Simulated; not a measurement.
## λ, α²F and ρ(T) of ZrB2 (P6/mmm)

How good a conductor is ZrB2 (P6/mmm) when only phonons scatter, and how much computing does the answer need?

Calculated with an electronic-structure code; DFT PBE, scalar-relativistic, plane waves, PAW.

## (1) Set-up

It takes space group P6/mmm (No. 191, hexagonal). The conventional cell has a = 3.170 Å, b = 3.170 Å, c = 3.533 Å, α = 90.00°, β = 90.00°, γ = 120.00°. Zr has 12 B at 2.54 Å nearest. Nearest to B lie 3 B at 1.83 Å and 6 Zr at 2.54 Å. Farther neighbours are not listed.

## (2) Relaxing cell and atoms

Lattice constant and positions set the bands and the force constants, so the cell is relaxed first.

input.yaml reads:

```yaml
crystal:
  lattice:
    - [3.17, 0.0, 0.0]
    - [-1.585, 2.74530053, 0.0]
    - [0.0, 0.0, 3.533]
  atoms:
    - { symbol: Zr, position: [0.0, 0.0, 0.0] }
    - { symbol: B, position: [0.3333333333, 0.6666666667, 0.5] }
    - { symbol: B, position: [0.6666666667, 0.3333333333, 0.5] }
kpoints:
  mp_grid: { grid: [12, 12, 8] }
hamiltonian:
  xc: pbe
scf:
  occupations: { method: gaussian, width: 0.1 }
output:
  forces: true
  stress: true
  eigenvalues: true
relax:
  adjacent_minimum: "off"
  f_tol: 0.005
  max_steps: 80
  cell: { stress_tol: 0.05 }
```

On the command line:

```
$ dft run input.yaml --threads 4 --pin off --max-ram 10240MiB --backend cpu --events-out ev --progress --plain --runs-dir out
```

Numbers of over 12 decimals in the logs are rounded to 6 here.

Log:

```text
Engine: dft, aarch64-unknown-linux-gnu
Pseudopotentials: kind: paw
Pseudopotential: Zr, paw, valence charge 12, recommended cutoff 420 eV (normal), Zr.paw
Pseudopotential: B, paw, valence charge 3, recommended cutoff 420 eV (normal), B.paw
Functional definition: PBE
  parameter kappa = 0.804
  parameter beta = 0.066725
  exchange = pbe_x(kappa = kappa, mu = beta*pi^2/3)
  correlation = pbe_c(beta = beta)
Crystal: 3 atoms, lattice volume = 30.746 Å³
Basis set: ecut = 420 eV, 575 PW (Γ), exchange–correlation on 48×48×48 points (8 copies of the dense FFT grid, shifted against one another)
Bands: 13, of which v1, the nominal top of the filled ones, is band 9 counted from 1 (8 counted from 0)
Symmetry: 24 space group operations
Space group: P6/mmm (ITA 191), of the structure as read, at distance tolerance 3.1e-5 Å
k-points: 95 of 1152
Non-local potential: Zr, projectors of the file, l = 0: 3, l = 1: 2, l = 2: 2, l = 3: 2
Non-local potential: B, projectors of the file, l = 0: 2, l = 1: 2, l = 2: 1
PAW form: soft (Blöchl's): semilocal exchange-correlation on the pseudo side does not see the compensation charge
PAW one-centre angular grid: Zr, 590 points (default); XC on 64 Gauss nodes
PAW one-centre angular grid: B, 110 points (default); XC on 64 Gauss nodes
Initial density: superposition of atomic densities (neutral atoms: chi_scale 0, normalization atom), corrected by the library's trained network
Initial wavefunctions: pseudopotential atomic-orbital guess
Functional: x = pbe(κ = 0.804, μ = 0.219515), c = pbe(β = 0.066725)
SCF iter   1: F=—  HF=-4498.725449 eV  |F-HF|=—  |Δ(HF+E_count)|=         —  Δρ=1.48e-3  dr2=4.56e-4  ethr=1.77e-3  ⟨swp⟩=4.8  Hψ=5989  notcnv=0
preconditioner: auto → none  [insulator: Δε(μ)=0.160 eV  Ē_g=8.844 eV  σ=0.100 eV  W_gap=0.54  n_scr=8 (ndim 8)  ℏωp=21.2 eV  f_vac=0.000  D(μ)=0.14/eV (n_scr^D=0)  ε∞_Penn≈6.7]
SCF iter   2: F=—  HF=-4498.725382 eV  |F-HF|=—  |Δ(HF+E_count)|=   6.67e-5  Δρ=6.51e-4  dr2=6.75e-5  ethr=2.53e-6  ⟨swp⟩=2.0  Hψ=2721  notcnv=0
SCF iter   3: F=—  HF=-4498.725425 eV  |F-HF|=—  |Δ(HF+E_count)|=   4.26e-5  Δρ=1.46e-4  dr2=2.69e-6  ethr=3.75e-7  ⟨swp⟩=2.1  Hψ=1913  notcnv=0
SCF iter   4: F=—  HF=-4498.725427 eV  |F-HF|=—  |Δ(HF+E_count)|=   1.71e-6  Δρ=5.53e-5  dr2=2.71e-7  ethr=1.50e-8  ⟨swp⟩=2.9  Hψ=2087  notcnv=0
iter 5 did not close the SCF: its close was put off for the readings that it lacked (scf_convergence_deferred on its scf_iter line)
SCF iter   5: F=-4498.725427 eV  HF=-4498.725427 eV  |F-HF|=3.45e-9  |Δ(HF+E_count)|=   4.57e-7  Δρ=4.55e-6  dr2=5.05e-9  ethr=1.51e-9  ⟨swp⟩=2.0  Hψ=2022  notcnv=0
SCF iter   6: F=-4498.725427 eV  HF=-4498.725427 eV  |F-HF|=1.26e-10  |Δ(HF+E_count)|=   1.56e-9  Δρ=9.39e-7  dr2=1.71e-10  ethr=2.81e-11  ⟨swp⟩=1.2  Hψ=3718  notcnv=0
SCF 1 converged in 6 iterations: F = -4498.725427 eV  dr2 = 1.71e-10
  greatest PAW one-centre occupation: 0.996 electrons in one spin orbital (limit 2), on the Zr atom at site 0 (counted from 0), in its partial waves of l = 0
relax step   1: F+E_penalty+E_count = -4498.72542701 eV  Δ(F+E_penalty+E_count) = +0.000e0 eV  max|allowed force component| = 4.934e-17 eV/Å  Δτ_max = 0.0000 Å  P = +0.740 GPa  Ω = 30.746 Å³  (6 SCF iters, dr2 threshold 1.00e-7 eV, accepted)
Crystal: 3 atoms, lattice volume = 30.932 Å³
Initial density: handed on by an earlier stage of this run
Initial wavefunctions: those handed on with the density
iter 1 solved again at ethr=9.70e-7 eV; its pass at ethr=3.10e-3 eV (dr2=1.75e-4 eV) is discarded
SCF iter   1: F=—  HF=-4498.725297 eV  |F-HF|=—  |Δ(HF+E_count)|=         —  Δρ=6.33e-4  dr2=1.84e-4  ethr=9.70e-7  ⟨swp⟩=2.0  Hψ=8184  notcnv=0
preconditioner: auto → none  [insulator: Δε(μ)=0.157 eV  Ē_g=8.799 eV  σ=0.100 eV  W_gap=0.55  n_scr=8 (ndim 8)  ℏωp=21.1 eV  f_vac=0.000  D(μ)=0.15/eV (n_scr^D=0)  ε∞_Penn≈6.8]
SCF iter   2: F=—  HF=-4498.725262 eV  |F-HF|=—  |Δ(HF+E_count)|=   3.58e-5  Δρ=2.20e-4  dr2=1.17e-5  ethr=9.70e-7  ⟨swp⟩=2.5  Hψ=1771  notcnv=0
SCF iter   3: F=—  HF=-4498.725259 eV  |F-HF|=—  |Δ(HF+E_count)|=   2.63e-6  Δρ=5.40e-5  dr2=3.67e-7  ethr=6.52e-8  ⟨swp⟩=2.1  Hψ=1532  notcnv=0
iter 4 did not close the SCF: its close was put off for the readings that it lacked (scf_convergence_deferred on its scf_iter line)
SCF iter   4: F=-4498.725259 eV  HF=-4498.725259 eV  |F-HF|=2.52e-10  |Δ(HF+E_count)|=   1.15e-8  Δρ=3.71e-6  dr2=2.32e-9  ethr=2.04e-9  ⟨swp⟩=2.1  Hψ=1798  notcnv=0
iter 5 did not close the SCF: its close was put off for the readings that it lacked (scf_convergence_deferred on its scf_iter line)
SCF iter   5: F=-4498.725259 eV  HF=-4498.725259 eV  |F-HF|=1.82e-12  |Δ(HF+E_count)|=  5.45e-10  Δρ=4.30e-7  dr2=2.82e-11  ethr=1.29e-11  ⟨swp⟩=2.5  Hψ=2067  notcnv=0
SCF iter   6: F=-4498.725259 eV  HF=-4498.725259 eV  |F-HF|=9.09e-13  |Δ(HF+E_count)|=  8.19e-12  Δρ=6.22e-8  dr2=1.17e-12  ethr=1.00e-12  ⟨swp⟩=1.2  Hψ=3043  notcnv=0
SCF 2 converged in 6 iterations: F = -4498.725259 eV  dr2 = 1.17e-12
relax step   2: F+E_penalty+E_count = -4498.72525906 eV  Δ(F+E_penalty+E_count) = +1.680e-4 eV  max|allowed force component| = 2.961e-16 eV/Å  Δτ_max = 0.0000 Å  P = -0.609 GPa  Ω = 30.932 Å³  energy of the carried Pulay correction = -2.383e-4 eV  (6 SCF iters, dr2 threshold 3.00e-7 eV, accepted)
Crystal: 3 atoms, lattice volume = 30.846 Å³
iter 1 solved again at ethr=1.97e-7 eV; its pass at ethr=3.10e-3 eV (dr2=3.55e-5 eV) is discarded
SCF iter   1: F=—  HF=-4498.725755 eV  |F-HF|=—  |Δ(HF+E_count)|=         —  Δρ=2.98e-4  dr2=3.80e-5  ethr=1.97e-7  ⟨swp⟩=2.3  Hψ=8006  notcnv=0
preconditioner: auto → none  [insulator: Δε(μ)=0.161 eV  Ē_g=8.826 eV  σ=0.100 eV  W_gap=0.54  n_scr=8 (ndim 8)  ℏωp=21.1 eV  f_vac=0.000  D(μ)=0.14/eV (n_scr^D=0)  ε∞_Penn≈6.7]
SCF iter   2: F=—  HF=-4498.725759 eV  |F-HF|=—  |Δ(HF+E_count)|=   3.92e-6  Δρ=1.06e-4  dr2=2.53e-6  ethr=1.97e-7  ⟨swp⟩=2.6  Hψ=1862  notcnv=0
iter 3 did not close the SCF: its close was put off for the readings that it lacked (scf_convergence_deferred on its scf_iter line)
SCF iter   3: F=-4498.725758 eV  HF=-4498.725758 eV  |F-HF|=8.63e-10  |Δ(HF+E_count)|=   5.25e-7  Δρ=2.58e-5  dr2=8.02e-8  ethr=1.41e-8  ⟨swp⟩=2.1  Hψ=1533  notcnv=0
iter 4 did not close the SCF: its close was put off for the readings that it lacked (scf_convergence_deferred on its scf_iter line)
SCF iter   4: F=-4498.725758 eV  HF=-4498.725758 eV  |F-HF|=5.73e-11  |Δ(HF+E_count)|=   3.86e-9  Δρ=1.50e-6  dr2=2.78e-10  ethr=4.45e-10  ⟨swp⟩=1.9  Hψ=1732  notcnv=0
iter 5 did not close the SCF: its close was put off for the readings that it lacked (scf_convergence_deferred on its scf_iter line)
SCF iter   5: F=-4498.725758 eV  HF=-4498.725758 eV  |F-HF|=2.73e-12  |Δ(HF+E_count)|=  1.15e-10  Δρ=1.86e-7  dr2=5.95e-12  ethr=1.54e-12  ⟨swp⟩=2.0  Hψ=2051  notcnv=0
SCF iter   6: F=-4498.725758 eV  HF=-4498.725758 eV  |F-HF|=2.73e-12  |Δ(HF+E_count)|=  9.09e-13  Δρ=3.42e-8  dr2=2.21e-13  ethr=1.00e-12  ⟨swp⟩=1.1  Hψ=2943  notcnv=0
SCF 3 converged in 6 iterations: F = -4498.725758 eV  dr2 = 2.21e-13
relax step   3: F+E_penalty+E_count = -4498.72575809 eV  Δ(F+E_penalty+E_count) = -4.990e-4 eV  max|allowed force component| = 1.542e-16 eV/Å  Δτ_max = 0.0000 Å  P = +0.001 GPa  Ω = 30.846 Å³  energy of the carried Pulay correction = -1.287e-4 eV  (6 SCF iters, dr2 threshold 3.00e-7 eV, accepted)
Initial wavefunctions: pseudopotential atomic-orbital guess (no wavefunctions were taken with the density)
iter 1 solved again at ethr=6.19e-8 eV; its pass at ethr=3.10e-3 eV (dr2=1.11e-5 eV) is discarded
SCF iter   1: F=—  HF=-4498.725881 eV  |F-HF|=—  |Δ(HF+E_count)|=         —  Δρ=1.10e-5  dr2=3.94e-9  ethr=6.19e-8  ⟨swp⟩=3.1  Hψ=9535  notcnv=0
preconditioner: auto → none  [insulator: Δε(μ)=0.162 eV  Ē_g=8.825 eV  σ=0.100 eV  W_gap=0.54  n_scr=8 (ndim 8)  ℏωp=21.1 eV  f_vac=0.000  D(μ)=0.14/eV (n_scr^D=0)  ε∞_Penn≈6.7]
SCF iter   2: F=—  HF=-4498.725896 eV  |F-HF|=—  |Δ(HF+E_count)|=   1.53e-5  Δρ=5.62e-6  dr2=1.04e-9  ethr=2.19e-11  ⟨swp⟩=2.2  Hψ=2095  notcnv=0
SCF iter   3: F=—  HF=-4498.725896 eV  |F-HF|=—  |Δ(HF+E_count)|=   6.92e-9  Δρ=8.48e-7  dr2=1.59e-10  ethr=5.78e-12  ⟨swp⟩=2.0  Hψ=2088  notcnv=0
iter 4 did not close the SCF: its close was put off for the readings that it lacked (scf_convergence_deferred on its scf_iter line)
SCF iter   4: F=-4498.725896 eV  HF=-4498.725896 eV  |F-HF|=7.28e-12  |Δ(HF+E_count)|=  2.09e-11  Δρ=2.79e-7  dr2=1.47e-11  ethr=1.00e-12  ⟨swp⟩=2.9  Hψ=2059  notcnv=0
iter 5 did not close the SCF: its close was put off for the readings that it lacked (scf_convergence_deferred on its scf_iter line)
SCF iter   5: F=-4498.725896 eV  HF=-4498.725896 eV  |F-HF|=1.82e-12  |Δ(HF+E_count)|=  1.82e-12  Δρ=1.53e-8  dr2=5.89e-14  ethr=1.00e-12  ⟨swp⟩=1.0  Hψ=1235  notcnv=0
iter 6 did not close the SCF: its close was put off for the readings that it lacked (scf_convergence_deferred on its scf_iter line)
SCF iter   6: F=-4498.725896 eV  HF=-4498.725896 eV  |F-HF|=0.00e0  |Δ(HF+E_count)|=  9.09e-13  Δρ=8.51e-9  dr2=2.04e-14  ethr=1.00e-12  ⟨swp⟩=1.0  Hψ=1235  notcnv=0
iter 7 did not close the SCF: its close was put off for the readings that it lacked (scf_convergence_deferred on its scf_iter line)
SCF iter   7: F=-4498.725896 eV  HF=-4498.725896 eV  |F-HF|=9.09e-13  |Δ(HF+E_count)|=  9.09e-13  Δρ=2.03e-9  dr2=6.41e-16  ethr=1.00e-12  ⟨swp⟩=1.0  Hψ=1235  notcnv=0
SCF iter   8: F=-4498.725896 eV  HF=-4498.725896 eV  |F-HF|=9.09e-13  |Δ(HF+E_count)|=  9.09e-13  Δρ=8.07e-10  dr2=1.96e-16  ethr=1.00e-12  ⟨swp⟩=2.0  Hψ=3528  notcnv=0
SCF 4 converged in 8 iterations: F = -4498.725896 eV  dr2 = 1.96e-16
relax step   4: F+E_penalty+E_count = -4498.72589649 eV  Δ(F+E_penalty+E_count) = -1.384e-4 eV  max|allowed force component| = 1.234e-16 eV/Å  Δτ_max = 0.0000 Å  P = +0.006 GPa  Ω = 30.846 Å³  stress off target by 9.59e-3 GPa  SCF on the basis re-selected at this cell (its energy is not comparable with the rows above)  (8 SCF iters)
basis re-selected at this cell: Δ(F+E_penalty+E_count) = -1.384e-4 eV, ΔP = +0.005 GPa vs the last step (what re-selecting the basis moved, of the pressure what is left beyond the Pulay correction that the steps carried, after the strain that the cell walked since its last selection, with what the two solves' SCF thresholds leave and, on support functions, any second-order correction that the steps lacked; it is no m [...]
SCF converged after 8 iterations
Free energy (F): -4498.725896 eV
Harris-Foulkes:  -4498.725896 eV  (|F-HF|=9.09e-13)
Internal energy: -4498.725180 eV  (E = F + TS)
E sigma→0 (E₀):  -4498.725538 eV
Entropy (-TS):   -0.000717 eV (-0.239 meV/atom)
Fermi energy:    15.660014 eV
--- Per-component energies (eV) ---
  E_band       = -26.258383
  E_kinetic    = 434.911240
  E_local      = -558.208439  (includes V_loc(G=0)·N_el)
  E_nonlocal   = 100.549502
  E_hartree    = 176.495468
  E_xc         = -228.868588
  E_vxc        = -271.235032  (∫ρ·V_xc dr)
  E_paw        = -3110.878116  (= ΣΔE_a)
  E_vpaw       = -85.266607  (= ΣTr[D̂ρ^β])
  E_aug_tail   = 0.000016  (compensation charges beyond the density's cutoff)
  E_ewald      = -1312.726264
  E_smearing   = -0.000717  (= −TS)
  E_closure    = -0.000000  (closes the sum)
  Σ components = -4498.725896   (vs F -4498.725896, Δ=0.00e0)
--- Forces (eV/Å), atoms counted from 1 ---
  atom   1  Zr     0.00000000     0.00000000     0.00000000
  atom   2  B     -0.00000000    -0.00000000     0.00000000
  atom   3  B     -0.00000000     0.00000000     0.00000000
  max |Σ_I F_I| component: 1.11e-16 eV/Å
--- Stress (GPa, compression-positive) ---
        0.009585      -0.000000       0.000000
        0.000000       0.009585       0.000000
        0.000000       0.000000      -0.002372
  P = ⅓ Tr σ = 0.0056 GPa (0.056 kbar)
--- Band table (eV; the first three rows and the last of 95) ---
  k-point 0: bands = [... 5 lower, 13.1406, 13.1406, 13.1540, 13.3672, 19.1234, 19.1234, 19.8698, 19.8698]
  k-point 1: bands = [... 5 lower, 11.9149, 13.2858, 13.2858, 14.5352, 18.1754, 18.1754, 19.4128, 19.4128]
  k-point 2: bands = [... 5 lower, 10.5438, 13.7081, 13.7081, 15.7901, 17.0594, 17.0594, 18.3439, 18.3439]
  k-point 94: bands = [... 5 lower, 7.0136, 10.8076, 13.0720, 13.0720, 19.7796, 21.7114, 21.7114, 22.2595]
--- Relaxed structure (3 steps of the walk, 3 accepted, 1 SCFs on fresh bases) ---
  F+E_penalty+E_count = -4498.72589649 eV   max|allowed force component| = 1.234e-16 eV/Å   (the final SCF, on the basis selected at the relaxed cell)
  cell:  # Å, volume = 30.8465 Å³
    - [3.169860, 0.0, 0.0]
    - [-1.584930, 2.745180, 0.0]
    - [0.0, 0.0, 3.544825]
  atoms:
    - { symbol: Zr, position: [0, 0, 0.0] }
    - { symbol: B, position: [0.333333, 0.666667, 0.500000] }
    - { symbol: B, position: [0.666667, 0.333333, 0.500000] }
```

Run time: 2.3 s. Hardware: 4 threads of Arm Neoverse V2, shared host; peak memory 0.35 GiB; 8.1 s of CPU time.

Relaxation path:

```csv
step,energy less that of the first step (eV),largest force component (eV/Å),pressure (GPa),volume (Å³)
1,0.0000,0.0000,0.74,30.75
2,0.0002,0.0000,-0.61,30.93
3,-0.0003,0.0000,0.00,30.85
4*,-0.0005,0.0000,0.01,30.85
```

Relaxation steps marked * repeat the geometry before them on a plane-wave basis chosen anew for their cell, so energy and pressure can jump there.

The run keeps the 24 symmetry operations that it works with, so distortions that break them were not tested.

| conventional cell, symmetrised | before | after | change |
| --- | --- | --- | --- |
| a (Å) | 3.170 | 3.170 | -0.0 % |
| b (Å) | 3.170 | 3.170 | -0.0 % |
| c (Å) | 3.533 | 3.545 | +0.3 % |
| volume (Å³/atom) | 10.25 | 10.28 | +0.3 % |

The relaxed structure:

```xyz
3
Lattice="3.1699 0.0000 0.0000 -1.5849 2.7452 0.0000 0.0000 0.0000 3.5448" Properties=species:S:1:pos:R:3 pbc="T T T"
Zr    0.0000    0.0000    0.0000
B     0.0000    1.8301    1.7724
B     1.5849    0.9151    1.7724
```

This step gave:

```
pressure          : 0.005599 GPa
volume per atom   : 10.28 Å³
metallic on mesh  : yes
gap on the k-mesh : 0 eV
```

The largest force is now zero by symmetry and the largest stress component 0.0096 GPa.

## (3) Tight relaxation

No force is left; the cell is relaxed once more with another smearing and tight thresholds.

input.yaml reads:

```yaml
crystal:
  lattice:
    - [3.1698604175, 0.0, 0.0]
    - [-1.5849302087, 2.745179648, 0.0]
    - [0.0, 0.0, 3.5448252062]
  atoms:
    - { symbol: Zr, position: [0.0, 0.0, 0.0] }
    - { symbol: B, position: [0.3333333333, 0.6666666667, 0.5] }
    - { symbol: B, position: [0.6666666667, 0.3333333333, 0.5] }
kpoints:
  mp_grid: { grid: [9, 9, 8] }
hamiltonian:
  xc: pbe
scf:
  occupations: { method: methfessel_paxton, width: 0.2 }
output:
  forces: true
  stress: true
  eigenvalues: true
relax:
  adjacent_minimum: "off"
  f_tol: 0.001
  max_steps: 60
  cell: { stress_tol: 0.01 }
```

Log:

```text
[the first part of the log is left out]
  E_vxc        = -271.218614  (∫ρ·V_xc dr)
  E_paw        = -3110.883104  (= ΣΔE_a)
  E_vpaw       = -85.272982  (= ΣTr[D̂ρ^β])
  E_aug_tail   = 0.000016  (compensation charges beyond the density's cutoff)
  E_ewald      = -1312.614948
  E_smearing   = -0.001662  (= −TS)
  E_closure    = -0.000000  (closes the sum)
  Σ components = -4498.710408   (vs F -4498.710408, Δ=0.00e0)
[...]
--- Stress (GPa, compression-positive) ---
        0.003874      -0.000000      -0.000000
       -0.000000       0.003874      -0.000000
       -0.000000      -0.000000      -0.001503
  P = ⅓ Tr σ = 0.0021 GPa (0.021 kbar)
--- Band table (eV; the first three rows and the last of 60) ---
[...]
--- Relaxed structure (4 steps of the walk, 4 accepted, 1 SCFs on fresh bases) ---
[...]
cell:  # Å, volume = 30.8553 Å³
    - [3.171571, -2.888304556661426e-11, 0.0]
    - [-1.585785, 2.746661, 0.0]
    - [0.0, 0.0, 3.542014]
  atoms:
    - { symbol: Zr, position: [0, 0, 0.0] }
    - { symbol: B, position: [0.333333, 0.666667, 0.500000] }
    - { symbol: B, position: [0.666667, 0.333333, 0.500000] }
```

Wall time 1.8 s (4 threads); peak memory 0.33 GiB.

Little changed from the start: no atom moved by 0.005 Å and no cell edge by 0.1 %.

Numbers from this step:

```yaml
pressure: 0.002082 GPa
volume_per_atom: 10.29 Å³
```

The largest force is now zero by symmetry and the largest stress component 0.0039 GPa, small enough for phonons.

(Part 1 of 4 ends here.)

[Logs are printed without paths, hosts, clocks, repeated set-up lines and the standing remarks that a program may print on its own settings, such as how far it seeks lower states.]

[Hosts, paths, dates, database ids (printed as entryN), source tags and the programs' standing remarks are cut or masked in the printed files.]
